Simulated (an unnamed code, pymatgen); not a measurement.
**Indexing a powder pattern**

The list is the powder pattern of one crystalline phase, taken with Co Kα1 X-rays, λ = 1.78896 Å. Its formula is CaMg2H5.

Simulated with pymatgen: kinematic powder X-ray diffraction, neutral independent atoms without anomalous dispersion, Lorentz-polarisation factor of an unpolarised beam without monochromator; isotropic B of 1.01 Å² (Ca), 1.12 Å² (Mg) and 1.17 Å² (H). Listed are lines of intensity 1 or more between 5° and 90°.

| 2θ (°) | I |
| --- | --- |
| 12.894 | 76.3 |
| 29.044 | 1.7 |
| 31.893 | 63.6 |
| 39.341 | 100.0 |
| 39.371 | 15.8 |
| 41.539 | 44.1 |
| 43.674 | 9.2 |
| 53.378 | 7.7 |
| 58.564 | 21.1 |
| 60.198 | 15.9 |
| 61.850 | 3.2 |
| 69.755 | 10.5 |
| 69.816 | 11.2 |
| 74.313 | 24.9 |
| 74.332 | 8.0 |
| 75.887 | 11.1 |
| 84.633 | 6.4 |

**Task.** Index the lines, give the cell and say what the absences tell of the space group.

The lines index on tetragonal axes, where 1/d² = (h² + k²)/a² + l²/c². Least squares over the listed lines gives 1/a² = 0.078584 and 1/c² = 0.015758 Å⁻².

```
2θ (°)  1/d² obs  hkl  1/d² calc
12.894   0.01576  001    0.01576
29.044   0.07859  100    0.07858
31.893   0.09434  101    0.09434
39.341   0.14162  102    0.14162
39.371   0.14182  003    0.14183
41.539   0.15717  110    0.15717
43.674   0.17293  111    0.17293
53.378   0.25214  004    0.25214
58.564   0.29900  113    0.29899
60.198   0.31434  200    0.31434
61.850   0.33010  201    0.33010
69.755   0.40868  211    0.40868
69.816   0.40930  114    0.40930
74.313   0.45596  212    0.45596
74.332   0.45616  203    0.45616
75.887   0.47255  105    0.47255
84.633   0.56647  204    0.56647
```

Cell: a = 3.5672 Å, c = 7.9660 Å; volume 101.4 Å³.

In the true structure no condition holds for general hkl: the lattice is primitive. The space group sets no further condition on zones or rows. Absences alone leave P4, P-4, P4/m, P422, P4mm, P-42m, P-4m2 and P4/mmm; intensities must choose among them.

In the model, 1 formula unit of CaMg2H5 fills the cell, 12.7 Å³ a site, density 1.54 g/cm³.

Structure used (CaMg2H5, P4/mmm (no. 123)):

| site | atom | x | y | z |
| --- | --- | --- | --- | --- |
| 1a | Ca | 0 | 0 | 0 |
| 2h | Mg | 1/2 | 1/2 | 0.7163 |
| 4i | H | 1/2 | 0 | 0.7966 |
| 1c | H | 1/2 | 1/2 | 0 |

A made-up structure: cell and coordinates come from a PBE relaxation of a made-up starting structure.

What the underlying runs cost (CaMg2H5), all on 4 threads of Arm Neoverse V2, shared host:

| program | run | level | atoms | k-mesh | cutoff | wall time |
| --- | --- | --- | --- | --- | --- | --- |
| pymatgen | X-ray powder pattern | – | – | – | – | 0.97 s |
| unnamed code | cell relaxation | PBE | 8 | 7×7×4 | 420 eV | 5.7 s |

[Logs are printed without paths, hosts, clocks, repeated set-up lines and the standing remarks that a program may print on its own settings, such as how far it seeks lower states.]

[A formula made up here can match a known compound.]
